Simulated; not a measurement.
Records of electronic-structure calculations. Some values are withheld and marked by numbers in brackets.

### The perfect V wire along [100], 21 atoms a period

The cell holds 21 atoms: 21 V. Cell: a = 15.770 Å, b = 15.770 Å, c = 2.946 Å, α = 90.0°, β = 90.0°, γ = 90.0°. Vacuum lies along a and b. The structure's axis is c.

```yaml
method: DFT PBE, plane waves, PAW; relaxation of a wire's period; PAW set soft_1 (and 1 further level or step)
program: unnamed code
settings_of_one_run: cutoff 420 eV, 1×1×27 k-mesh, Fermi-Dirac occupations, smearing width 0.05 eV, PAW set soft 1
cost: 2 runs, 17 min in all on 4 threads of Arm Neoverse N1, shared host (the runs of this entry)
notes: This run has no spin polarisation, although V can carry a moment. Values taken over the cell’s volume include its vacuum.
cell_length_pbe: 2.946 Å
ballistic_conductance_by_band_crossings_a_lower_bound_pbe: [1]
```

**Question.** What are the withheld values?

[1] ballistic conductance by band crossings, a lower bound, PBE (V wire along [100], 21 atoms a period): 14 G₀. Under PBE the cell's length is 2.95 Å, and the bands cross the Fermi level 14 times between Γ and Z, which gives a perfect wire at least 14 G₀ (opposite crossings within one step of the path cancel in such a count).

[Logs are printed without paths, hosts, clocks, repeated set-up lines and the standing remarks that a program may print on its own settings, such as how far it seeks lower states.]

[Hosts, paths, dates, database ids (printed as entryN), source tags and the programs' standing remarks are cut or masked in the printed files.]
